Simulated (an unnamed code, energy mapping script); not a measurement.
# Spin model of GdN in the rock-salt structure from collinear orders

Wanted: the magnetic order of GdN in the rock-salt structure, its couplings and an estimate of its ordering temperature, by B3LYP.

Main program and level: unnamed code; B3LYP; plane waves, collinear spin, no spin–orbit coupling.

## (1) Set-up

The structure is cubic, space group Fm-3m (No. 225). Conventional cell: a = 5.001 Å, b = 5.001 Å, c = 5.001 Å, α = 90.00°, β = 90.00°, γ = 90.00°. Nearest to Gd lie 6 N at 2.50 Å. N has 6 Gd at 2.50 Å nearest. rocksalt prototype, lattice guessed from radii. Farther neighbours and most contacts between anions are not listed.

This cell was built for the study (rocksalt prototype, lattice guessed from radii), not taken from an experiment; the compound need not form in this structure.

The cell was relaxed beforehand in the unnamed code under PBE with U = 4.8 eV on Gd f, ortho-atomic projectors, from parallel moments.

A hybrid functional removes part of the self-interaction of all shells with no element-specific parameter, at many times the cost.

## (2) Order 1: parallel, cell A of 4 atoms

Each cell gets its own parallel run on the same mesh, so that most of the mesh error cancels in the differences.

The input, input.yaml:

```yaml
crystal:
  lattice:
    - [0.0, -2.500372145, -2.500372145]
    - [-2.500372145, 0.0, -2.500372145]
    - [2.500372145, 2.500372145, -5.00074429]
  atoms:
    - { symbol: Gd, position: [0.5, 0.5, 0.5], spin: 7.0 }
    - { symbol: Gd, position: [0.0, 0.0, 0.0], spin: 7.0 }
    - { symbol: "N", position: [0.75, 0.75, 0.75] }
    - { symbol: "N", position: [0.25, 0.25, 0.25] }
magnetization:
  spin_polarized: true
kpoints:
  mp_grid: { grid: [6, 6, 6] }
hamiltonian:
  xc: b3lyp
scf:
  occupations: { method: fermi_dirac, width: 0.05 }
output:
  eigenvalues: true
```

Launch:

```sh
$ dft run input.yaml --threads 4 --pin off --max-ram 8192MiB --backend cpu --events-out ev --progress --plain --runs-dir out
```

Numbers of over 12 decimals in the logs are rounded to 6 here.

Output:

```text
Engine: dft, aarch64-unknown-linux-gnu
Pseudopotentials: kind: paw
Pseudopotential: Gd, paw, valence charge 18, recommended cutoff 420 eV (normal), Gd.paw
Pseudopotential: N, paw, valence charge 5, recommended cutoff 420 eV (normal), N.paw
Functional definition: B3LYP
  parameter a0 = 0.2
  parameter ax = 0.72
  parameter ac = 0.81
  exchange = (1 - a0 - ax)*slater_x + ax*b88_x + a0*exact_x
  correlation = (1 - ac)*vwn_rpa_c + ac*lyp_c
Crystal: 4 atoms, lattice volume = 62.528 Å³
Basis set: ecut = 420 eV, 1219 PW (Γ), exchange–correlation on 48×48×90 points (8 copies of the dense FFT grid, shifted against one another)
Bands: 36, of which v1, the nominal top of the filled ones, is band 23 counted from 1 (22 counted from 0)
Symmetry: 24 space group operations
Space group: Fm-3m (ITA 225), of the structure as read, at distance tolerance 4.0e-5 Å
Magnetic group: BNS 225.116 (UNI 1618), of the structure as read, at distance tolerance 4.0e-5 Å
k-points: 32 of 216
Non-local potential: Gd, projectors of the file, l = 0: 3, l = 1: 2, l = 2: 2, l = 3: 3
Non-local potential: N, projectors of the file, l = 0: 2, l = 1: 2, l = 2: 1
PAW form: soft (Blöchl's): semilocal exchange-correlation on the pseudo side does not see the compensation charge
PAW frozen core: Gd, regenerated for the run's functional, and the local potential with it (the file was generated under x = pbe(κ = 0.804, μ = 0.219515), c = pbe(β = 0.066725))
PAW frozen core: N, regenerated for the run's functional, and the local potential with it (the file was generated under x = pbe(κ = 0.804, μ = 0.219515), c = pbe(β = 0.066725))
PAW one-centre angular grid: Gd, 590 points (default); XC on 64 Gauss nodes
PAW one-centre angular grid: N, 110 points (default); XC on 64 Gauss nodes
Initial density: superposition of atomic densities (chi_scale 0.1, normalization cell, long waves kept (reshape's long-wave potential 0.00 eV rms))
Starting moments: Σ|m| = 14 μB on 2 of 4 sites
Initial wavefunctions: pseudopotential atomic-orbital guess
Functional: x = 0.1 slater + 0.9 b88, c = 0.19 vwn_rpa + 0.81 lyp, warm-up for x = 0.08 slater + 0.72 b88 + 0.2 exact, c = 0.19 vwn_rpa + 0.81 lyp
iter 1 solved again at ethr=6.88e-3 eV; its pass at ethr=1.00e-1 eV (dr2=3.16e0 eV) is discarded
SCF iter   1: F=—  HF=-19462.534517 eV  |F-HF|=—  |Δ(HF+E_count)|=         —  Δρ=2.91e-1 (↑2.44e-1 ↓2.91e-1)  dr2=3.12e0  dr2_m=4.07e1  M=14.000 μB ∫|m|=14.425 μB  β_m=1.00  ethr=6.88e-3  ⟨swp⟩=3.1  Hψ=10246  notcnv=0
preconditioner: auto → none  [insulator: Δε(μ)=0.238 eV  Ē_g=11.181 eV  σ=0.050 eV  W_gap=0.83  n_scr=22 (ndim 8)  ℏωp=30.4 eV  f_vac=0.000  D(μ)=0.07/eV (n_scr^D=0)]
SCF iter   2: F=—  HF=-19455.291258 eV  |F-HF|=—  |Δ(HF+E_count)|=    7.24e0  Δρ=3.02e-2 (↑2.56e-2 ↓3.02e-2)  dr2=1.61e0  dr2_m=5.49e-2  M=13.825 μB ∫|m|=13.947 μB  β_m=0.30  ethr=6.78e-3  ⟨swp⟩=4.1  Hψ=6634  notcnv=0
preconditioner: auto → Kerker (q_TF=auto, 2.592 Å⁻¹)  [metal: Δε(μ)=0.019 eV  Ē_g=11.018 eV  σ=0.050 eV  W_gap=0.09  n_scr=22 (ndim 8)  ℏωp=30.4 eV  f_vac=0.000  D(μ)=2.35/eV (n_scr^D=22)]
spin=Collinear: Kerker preconditioning applied to the charge; magnetization (m = ρ↑ − ρ↓) channel mixes plain (no charge-response kernel on spin).
SCF iter   3: F=—  HF=-19462.313365 eV  |F-HF|=—  |Δ(HF+E_count)|=    7.02e0  Δρ=2.55e-2 (↑1.60e-2 ↓2.55e-2)  dr2=3.41e-1  dr2_m=1.33e-1  M=14.000 μB ∫|m|=14.231 μB  β_m=1.00  ethr=3.51e-3  ⟨swp⟩=3.3  Hψ=5377  notcnv=0  defer=3
SCF iter   4: F=—  HF=-19464.917313 eV  |F-HF|=—  |Δ(HF+E_count)|=    2.60e0  Δρ=5.87e-3 (↑5.59e-3 ↓5.87e-3)  dr2=9.12e-2  dr2_m=5.27e-4  M=13.998 μB ∫|m|=14.216 μB  β_m=1.00  ethr=7.41e-4  ⟨swp⟩=3.7  Hψ=5449  notcnv=0  defer=5
iter 5 solved again at ethr=1.67e-5 eV; its pass at ethr=1.98e-4 eV (dr2=7.70e-3 eV) is discarded
SCF iter   5: F=—  HF=-19466.518880 eV  |F-HF|=—  |Δ(HF+E_count)|=    1.60e0  Δρ=1.86e-3 (↑1.86e-3 ↓1.52e-3)  dr2=7.97e-3  dr2_m=2.12e-4  M=14.000 μB ∫|m|=14.209 μB  β_m=1.00  ethr=1.67e-5  ⟨swp⟩=3.7  Hψ=10778  notcnv=0  defer=10
SCF iter   6: F=—  HF=-19467.318815 eV  |F-HF|=—  |Δ(HF+E_count)|=   8.00e-1  Δρ=1.65e-3 (↑1.65e-3 ↓1.10e-3)  dr2=1.48e-3  dr2_m=3.09e-4  M=14.000 μB ∫|m|=14.216 μB  β_m=1.00  ethr=1.67e-5  ⟨swp⟩=3.1  Hψ=5922  notcnv=0  defer=4
SCF iter   7: F=—  HF=-19467.711060 eV  |F-HF|=—  |Δ(HF+E_count)|=   3.92e-1  Δρ=1.54e-3 (↑1.54e-3 ↓6.95e-4)  dr2=1.72e-3  dr2_m=2.00e-4  M=14.000 μB ∫|m|=14.233 μB  β_m=1.00  ethr=3.21e-6  ⟨swp⟩=3.9  Hψ=7066  notcnv=0  defer=2
SCF iter   8: F=—  HF=-19467.908733 eV  |F-HF|=—  |Δ(HF+E_count)|=   1.98e-1  Δρ=3.20e-4 (↑3.20e-4 ↓3.18e-4)  dr2=1.63e-4  dr2_m=1.61e-5  M=14.000 μB ∫|m|=14.233 μB  β_m=0.30  ethr=3.21e-6  ⟨swp⟩=3.7  Hψ=5879  notcnv=0  defer=2
[...]
spin-set hold released at iteration 8 (site moments contracting): the magnetisation degrees of freedom join the quasi-Newton model from the next iteration; the mixer history was flushed
[...]
SCF 1 converged in 17 iterations: F = -19468.104987 eV  dr2 = 6.26e-10
  greatest PAW one-centre occupation: 0.998 electrons in one spin orbital (limit 2), on the Gd atom at site 1 (counted from 0), in its partial waves of l = 0
Initial density: handed on by an earlier stage of this run
Starting moments: Σ|m| = 14 μB on 2 of 4 sites; this step starts from the density that it was given
Initial wavefunctions: those handed on with the density
Functional: x = 0.08 slater + 0.72 b88 + 0.2 exact, c = 0.19 vwn_rpa + 0.81 lyp
Frozen-core exchange: fock
[...]
preconditioner: auto → none  [insulator: Δε(μ)=0.140 eV  Ē_g=15.762 eV  σ=0.050 eV  W_gap=0.61  n_scr=22 (ndim 8)  ℏωp=30.4 eV  f_vac=0.000  D(μ)=0.08/eV (n_scr^D=0)]
[...]
preconditioner: auto → Kerker (q_TF=auto, 2.592 Å⁻¹)  [metal: Δε(μ)=0.044 eV  Ē_g=15.732 eV  σ=0.050 eV  W_gap=0.22  n_scr=22 (ndim 8)  ℏωp=30.4 eV  f_vac=0.000  D(μ)=0.13/eV (n_scr^D=0)]
spin=Collinear: Kerker preconditioning applied to the charge; magnetization (m = ρ↑ − ρ↓) channel mixes plain (no charge-response kernel on spin).
[...]
SCF iter   9: F=—  HF=-19470.585987 eV  |F-HF|=—  |Δ(HF+E_count)|=   2.84e-3  Δρ=2.55e-4 (↑2.55e-4 ↓2.15e-4)  dr2=1.28e-4  dr2_m=1.49e-5  M=14.000 μB ∫|m|=14.383 μB  β_m=0.86  ethr=1.30e-8  ⟨swp⟩=5.4  Hψ=8525  notcnv=0
SCF iter  10: F=-19470.585957 eV  HF=-19470.585957 eV  |F-HF|=7.23e-7  |Δ(HF+E_count)|=   3.02e-5  Δρ=2.46e-5 (↑2.46e-5 ↓1.56e-5)  dr2=1.47e-5  dr2_m=7.64e-8  M=14.000 μB ∫|m|=14.383 μB  ethr=1.30e-8  ⟨swp⟩=5.0  Hψ=6282  notcnv=0
SCF 2 stopped early in 10 iterations: F = -19470.585957 eV  dr2 = 1.47e-5
  greatest PAW one-centre occupation: 1.000 electrons in one spin orbital (limit 2), on the Gd atom at site 1 (counted from 0), in its partial waves of l = 0
hybrid outer 1: dexx = +6.642e-2 eV, tail = 3.68e-4 eV
Frozen-core exchange: fock
SCF iter   1: F=—  HF=-19470.585150 eV  |F-HF|=—  |Δ(HF+E_count)|=         —  Δρ=5.69e-5 (↑3.77e-5 ↓5.69e-5)  dr2=4.20e-6  dr2_m=1.89e-7  M=14.000 μB ∫|m|=14.383 μB  β_m=0.30  ethr=4.00e-6  ⟨swp⟩=4.2  Hψ=4954  notcnv=0
preconditioner: auto → none  [insulator: Δε(μ)=0.566 eV  Ē_g=15.804 eV  σ=0.050 eV  W_gap=0.99  n_scr=22 (ndim 8)  ℏωp=30.4 eV  f_vac=0.000  D(μ)=0.00/eV (n_scr^D=0)]
SCF iter   2: F=—  HF=-19470.585164 eV  |F-HF|=—  |Δ(HF+E_count)|=   1.44e-5  Δρ=5.15e-5 (↑2.50e-5 ↓5.15e-5)  dr2=2.53e-6  dr2_m=3.53e-7  M=14.000 μB ∫|m|=14.382 μB  β_m=0.48  ethr=8.32e-9  ⟨swp⟩=5.5  Hψ=7014  notcnv=0
iter 3 solved again at ethr=2.98e-10 eV; its pass at ethr=4.49e-9 eV (dr2=1.37e-7 eV) is discarded
SCF iter   3: F=—  HF=-19470.585164 eV  |F-HF|=—  |Δ(HF+E_count)|=   2.52e-7  Δρ=1.51e-5 (↑1.51e-5 ↓1.22e-5)  dr2=5.12e-7  dr2_m=5.23e-8  M=14.000 μB ∫|m|=14.382 μB  β_m=0.59  ethr=2.98e-10  ⟨swp⟩=3.5  Hψ=10077  notcnv=0  defer=9
SCF iter   4: F=—  HF=-19470.585164 eV  |F-HF|=—  |Δ(HF+E_count)|=   2.65e-8  Δρ=7.72e-6 (↑7.72e-6 ↓5.73e-6)  dr2=4.84e-7  dr2_m=3.91e-9  M=14.000 μB ∫|m|=14.382 μB  β_m=0.66  ethr=2.98e-10  ⟨swp⟩=2.7  Hψ=4645  notcnv=0  defer=1
SCF iter   5: F=—  HF=-19470.585164 eV  |F-HF|=—  |Δ(HF+E_count)|=   4.32e-8  Δρ=1.09e-6 (↑1.09e-6 ↓9.53e-7)  dr2=3.88e-7  dr2_m=4.64e-10  M=14.000 μB ∫|m|=14.382 μB  β_m=0.79  ethr=2.36e-10  ⟨swp⟩=3.5  Hψ=4799  notcnv=0  defer=1
SCF iter   6: F=—  HF=-19470.585168 eV  |F-HF|=—  |Δ(HF+E_count)|=   4.79e-6  Δρ=1.72e-5 (↑7.55e-6 ↓1.72e-5)  dr2=3.99e-7  dr2_m=1.90e-8  M=14.000 μB ∫|m|=14.382 μB  β_m=0.79  ethr=1.00e-12  ⟨swp⟩=7.6  Hψ=9409  notcnv=0
SCF iter   7: F=-19470.585168 eV  HF=-19470.585168 eV  |F-HF|=1.17e-8  |Δ(HF+E_count)|=   7.82e-8  Δρ=2.75e-6 (↑2.75e-6 ↓1.57e-6)  dr2=2.41e-8  dr2_m=1.05e-9  M=14.000 μB ∫|m|=14.382 μB  ethr=1.03e-12 (applied; sched 1.00e-12)  ⟨swp⟩=6.8  Hψ=8033  notcnv=0
SCF 3 converged in 7 iterations: F = -19470.585168 eV  dr2 = 2.41e-8
hybrid outer 2: dexx = +6.025e-6 eV, tail = 2.88e-7 eV, Δε = 4.70e-2 eV (about 2.20e-3 eV left of the loop's levels)
this state was not tested for a lower state beside it, because the functional holds exact exchange (a hybrid, or Hartree-Fock), whose exchange loop this test does not read (fock_operator); the stability check (scf.self_checks: high) cannot read this state: a pseudopotential is PAW: the check reads norm-conserving sets alone
hybrid SCF converged: 2 outer / 17 inner (+17 warm-up), last move |dexx| = 6.02e-6 eV, tail = 2.88e-7 eV
Magnetization: 14.0000 μB (30.0000 up, 16.0000 down)
Absolute magnetization: 14.3816 μB (∫|ρ↑−ρ↓|, with the PAW one-centre terms)
Spin contamination: 0.0295 ħ² per cell (⟨S²⟩ above its minimum at these occupations)
Per-site moments (μB) at R_I (Å): [(6.928840, 1.031404), (6.928840, 1.031404), (-0.093834, 1.031404), (-0.093834, 1.031404)]
Free energy (F): -19470.585169 eV
Frozen-core exchange: fock
Harris-Foulkes:  -19470.585169 eV  (|F-HF|=1.17e-8)
Internal energy: -19470.585140 eV  (E = F + TS)
E sigma→0 (E₀):  -19470.585154 eV
Entropy (-TS):   -0.000029 eV (-0.007 meV/atom)
Fermi energy:    14.402419 eV
--- Per-component energies (eV) ---
  E_band       = 51.788348
  E_kinetic    = 1069.642450
  E_local      = -3825.103740  (includes V_loc(G=0)·N_el)
  E_nonlocal   = 661.237746
  E_hartree    = 1566.361458
  E_xc         = -481.781053
  E_vxc        = -538.464877  (∫ρ·V_xc dr)
  E_exx        = -130.199657  (= α·E_x^exact, valence–valence)
  E_paw        = -13159.416768  (= ΣΔE_a)
  E_vpaw       = -187.848936  (= ΣTr[D̂ρ^β])
  E_aug_tail   = 0.000185  (compensation charges beyond the density's cutoff)
  E_ewald      = -5172.356786
  E_core_change = 1.031025  (= ΣΔE_core)
  E_smearing   = -0.000029  (= −TS)
  E_closure    = -0.000000  (closes the sum)
  Σ components = -19470.585169   (vs F -19470.585169, Δ=0.00e0)
--- Band table (eV; the first three rows and the last of 64) ---
  k-point 0 ↑: bands = [... 19 lower, 8.6083, 8.6083, 8.6083, 8.6114, 8.6276, 9.3151, 11.1473, 11.1473, ... 9 higher]
  k-point 1 ↑: bands = [... 19 lower, 8.5565, 8.5991, 8.5991, 8.6085, 8.6112, 9.6365, 11.2933, 11.2933, ... 9 higher]
  k-point 2 ↑: bands = [... 19 lower, 8.5283, 8.5753, 8.5753, 8.6090, 8.6106, 10.3714, 11.7073, 11.7073, ... 9 higher]
  k-point 31 ↓: bands = [... 19 lower, 19.0272, 19.4685, 19.4685, 19.6022, 19.6022, 19.7118, 19.7118, 19.7517, ... 9 higher]
```

It took 50 s on 4 threads of Arm Neoverse V2, shared host; peak memory 2.6 GiB.

The column dr2 measures how far the density is from self-consistency, as an energy; F and HF (Harris–Foulkes) agree once it is small.

Spin moment in the sphere by atom:

| atom | spin moment in the sphere (μB) |
| --- | --- |
| Gd1 | 6.93 |
| Gd2 | 6.93 |
| N3 | -0.09 |
| N4 | -0.09 |

The run ends ferromagnetic.

## (3) Order 2: compensated +−, cell A of 4 atoms

This order reverses 6 of the 12 neighbours at 3.54 Å and 6 of the 6 neighbours at 5.00 Å, counted for an average magnetic atom.

input.yaml, as its differences from that of step 2:

```diff
@@ -7,3 +7,3 @@
     - { symbol: Gd, position: [0.5, 0.5, 0.5], spin: 7.0 }
-    - { symbol: Gd, position: [0.0, 0.0, 0.0], spin: 7.0 }
+    - { symbol: Gd, position: [0.0, 0.0, 0.0], spin: -7.0 }
     - { symbol: "N", position: [0.75, 0.75, 0.75] }
```

Output:

```text
[...]
Crystal: 4 atoms, lattice volume = 62.528 Å³
Basis set: ecut = 420 eV, 1219 PW (Γ), exchange–correlation on 48×48×90 points (8 copies of the dense FFT grid, shifted against one another)
Bands: 36, of which v1, the nominal top of the filled ones, is band 23 counted from 1 (22 counted from 0)
Symmetry: 12 space group operations
[...]
k-points: 32 of 216
[...]
Starting moments: Σ|m| = 14 μB on 2 of 4 sites
Starting magnetic order: antiferromagnet; a translation exchanges its spin sublattices: spin-degenerate at every k-point
[...]
the translation (0.5, 0.5, 0.5) carries every atom to within crystal.symmetry.tolerance of an atom of its element with the starting moment reversed, but both spin channels are solved: under a hybrid functional one channel is solved only on norm-conserving pseudopotentials (hamiltonian.pseudopotentials.kind)
[...]
SCF iter  13: F=-19468.098980 eV  HF=-19468.098984 eV  |F-HF|=3.43e-6  |Δ(HF+E_count)|=   2.83e-6  Δρ=8.40e-5 (↑8.40e-5 ↓8.35e-5)  dr2=5.69e-6  dr2_m=2.46e-6  M=0.000 μB ∫|m|=13.969 μB  ethr=2.10e-8  ⟨swp⟩=4.9  Hψ=6010  notcnv=0
SCF 1 stopped early in 13 iterations: F = -19468.098980 eV  dr2 = 5.69e-6
[...]
Frozen-core exchange: fock
SCF iter   1: F=—  HF=-19470.551175 eV  |F-HF|=—  |Δ(HF+E_count)|=         —  Δρ=9.33e-3 (↑9.33e-3 ↓9.31e-3)  dr2=1.09e-1  dr2_m=3.69e-2  M=-0.000 μB ∫|m|=14.111 μB  β_m=0.30  ethr=1.24e-7  ⟨swp⟩=11.0  Hψ=15639  notcnv=0
[...]
SCF iter   7: F=-19470.575217 eV  HF=-19470.575218 eV  |F-HF|=5.44e-7  |Δ(HF+E_count)|=   1.32e-5  Δρ=1.85e-5 (↑1.73e-5 ↓1.85e-5)  dr2=6.64e-7  dr2_m=8.66e-8  M=-0.000 μB ∫|m|=14.145 μB  ethr=8.91e-8  ⟨swp⟩=3.7  Hψ=4391  notcnv=0  defer=16
SCF 2 stopped early in 7 iterations: F = -19470.575217 eV  dr2 = 6.64e-7
[...]
hybrid outer 1: dexx = +6.490e-2 eV, tail = 3.22e-4 eV
Frozen-core exchange: fock
SCF iter   1: F=—  HF=-19470.574644 eV  |F-HF|=—  |Δ(HF+E_count)|=         —  Δρ=7.85e-5 (↑7.79e-5 ↓7.85e-5)  dr2=1.81e-5  dr2_m=2.09e-7  M=0.000 μB ∫|m|=14.144 μB  β_m=0.30  ethr=3.50e-6  ⟨swp⟩=5.1  Hψ=5270  notcnv=0
[...]
SCF iter   6: F=-19470.574658 eV  HF=-19470.574658 eV  |F-HF|=1.09e-8  |Δ(HF+E_count)|=   4.09e-8  Δρ=2.42e-6 (↑2.42e-6 ↓2.36e-6)  dr2=1.25e-8  dr2_m=1.21e-10  M=-0.000 μB ∫|m|=14.144 μB  ethr=3.43e-10  ⟨swp⟩=3.9  Hψ=4305  notcnv=0  defer=31
SCF 3 converged in 6 iterations: F = -19470.574658 eV  dr2 = 1.25e-8
[...]
Magnetization: -0.0000 μB (23.0000 up, 23.0000 down)
Absolute magnetization: 14.1429 μB (∫|ρ↑−ρ↓|, with the PAW one-centre terms)
[...]
Per-site moments (μB) at R_I (Å): [(6.917277, 1.031404), (-6.917277, 1.031404), (4.2824449704756125e-7, 1.031404), (4.282444972731462e-7, 1.031404)]
Free energy (F): -19470.574658 eV
Frozen-core exchange: fock
[...]
Internal energy: -19470.574658 eV  (E = F + TS)
E sigma→0 (E₀):  -19470.574658 eV
Entropy (-TS):   -0.000000 eV (-0.000 meV/atom)
Fermi energy:    14.337480 eV
[...]
--- Band table (eV; the first three rows and the last of 64) ---
  k-point 0 ↑: bands = [... 19 lower, 11.1864, 13.6273, 13.6344, 13.6344, 18.1328, 18.1328, 18.1391, 18.9989, ... 9 higher]
  k-point 1 ↑: bands = [... 19 lower, 11.3041, 13.2120, 13.4023, 13.4023, 18.0565, 18.2719, 18.2719, 19.2602, ... 9 higher]
  k-point 2 ↑: bands = [... 19 lower, 11.6336, 12.2959, 12.8675, 12.8675, 17.9426, 18.5982, 18.5982, 19.2735, ... 9 higher]
  k-point 31 ↓: bands = [... 19 lower, 11.8933, 11.9473, 12.1542, 12.2340, 18.5141, 18.5232, 19.1875, 19.2409, ... 9 higher]
```

It took 52 s on 4 threads; peak memory 2.6 GiB.

Spin moment in the sphere by atom:

| atom | spin moment in the sphere (μB) |
| --- | --- |
| Gd1 | 6.92 |
| Gd2 | -6.92 |
| N3 | 0.00 |
| N4 | 0.00 |

The run ends antiferromagnetic, 5.25 meV a magnetic atom above the parallel order of its cell.

(Part 1 of 2 ends here.)

[Logs and program files are shortened in this print: banners, set-up blocks, solver, clock and traceback lines can be left out without a mark of their own.]

[Logs are printed without paths, hosts, clocks, repeated set-up lines and the standing remarks that a program may print on its own settings, such as how far it seeks lower states.]

[Hosts, paths, dates, database ids (printed as entryN), source tags and the programs' standing remarks are cut or masked in the printed files.]

[Where a cell is said to come from a database of computed structures, the database is the Materials Project.]
